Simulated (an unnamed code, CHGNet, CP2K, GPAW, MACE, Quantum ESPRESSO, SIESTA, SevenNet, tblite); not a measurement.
## Finding the fault: tblite, random rock-salt alloy of NbC and TiC (64 atoms)

Program: tblite 0.8.0, a calculation on a cell of 28 Ti, 32 C and 4 Nb, 10.3 Å³ an atom.

run.py

```python
import numpy as np
from ase.io import read
from tblite.ase import TBLite

atoms = read("structure.xyz")
atoms.calc = TBLite(method="GFN3-xTB", electronic_temperature=580, accuracy=1.0, max_iterations=250, mixer_damping=0.4, verbosity=1)
energy = atoms.get_potential_energy()
forces = atoms.get_forces()
print(f"energy {energy:.6f} eV")
print("forces (eV/A)")
for i, (a, f) in enumerate(zip(atoms, forces)):
    print(f"{i:4d} {a.symbol:2s} {f[0]:10.5f} {f[1]:10.5f} {f[2]:10.5f}")
print("charges (e)")
print(np.array2string(atoms.get_charges(), precision=4, suppress_small=True, max_line_width=110, threshold=100000))
```

structure.xyz

```xyz
64
Lattice="8.69160 0.00000 0.00000 0.00000 8.69160 0.00000 0.00000 0.00000 8.69160" Properties=species:S:1:pos:R:3 pbc="T T T"
Ti 8.66987 0.00217 8.68413
C 2.20402 0.07849 8.67891
Ti 8.67648 2.19202 2.17881
C 2.19889 2.19098 2.20019
Ti 2.20002 0.06519 2.13170
C 0.05502 8.68856 2.13952
Ti 2.12284 2.19932 8.63267
C 0.00869 2.21757 8.68969
Ti 0.00904 8.67795 4.36518
C 2.17942 0.00017 4.30547
[... 50 atom lines left out ...]
Ti 6.53269 4.33163 6.59032
C 4.35310 4.36901 6.49584
Ti 6.49984 6.60170 4.36336
C 4.40734 6.52696 4.38335
```

The run is started by

```console
$ OMP_NUM_THREADS=1 python run.py > output.txt
```

Log:

```text
tblite.exceptions.TBLiteValueError: Method 'GFN3-xTB' is not available for this calculator
```

It took 0.52 s on 1 thread of Arm Neoverse V2, shared host; peak memory 0.09 GiB.

Banners, paths, timers and routine set-up lines are dropped from the logs unmarked, and long logs keep their key lines alone; longer cuts are marked.

Q: Find the fault and mend it.

An unknown method: method GFN3-xTB. Mend: name a method that the program has, such as GFN1-xTB or GFN2-xTB.

The program stopped at the start.

[Also dropped from logs without a mark: logging warnings of Python, and SIESTA's first energy breakdown and zero terms.]

[Logs are printed without paths, hosts, clocks, repeated set-up lines and the standing remarks that a program may print on its own settings, such as how far it seeks lower states.]

[Hosts, paths, dates, database ids (printed as entryN), source tags and the programs' standing remarks are cut or masked in the printed files.]

[This study's Quantum ESPRESSO runs used version 7.5.]
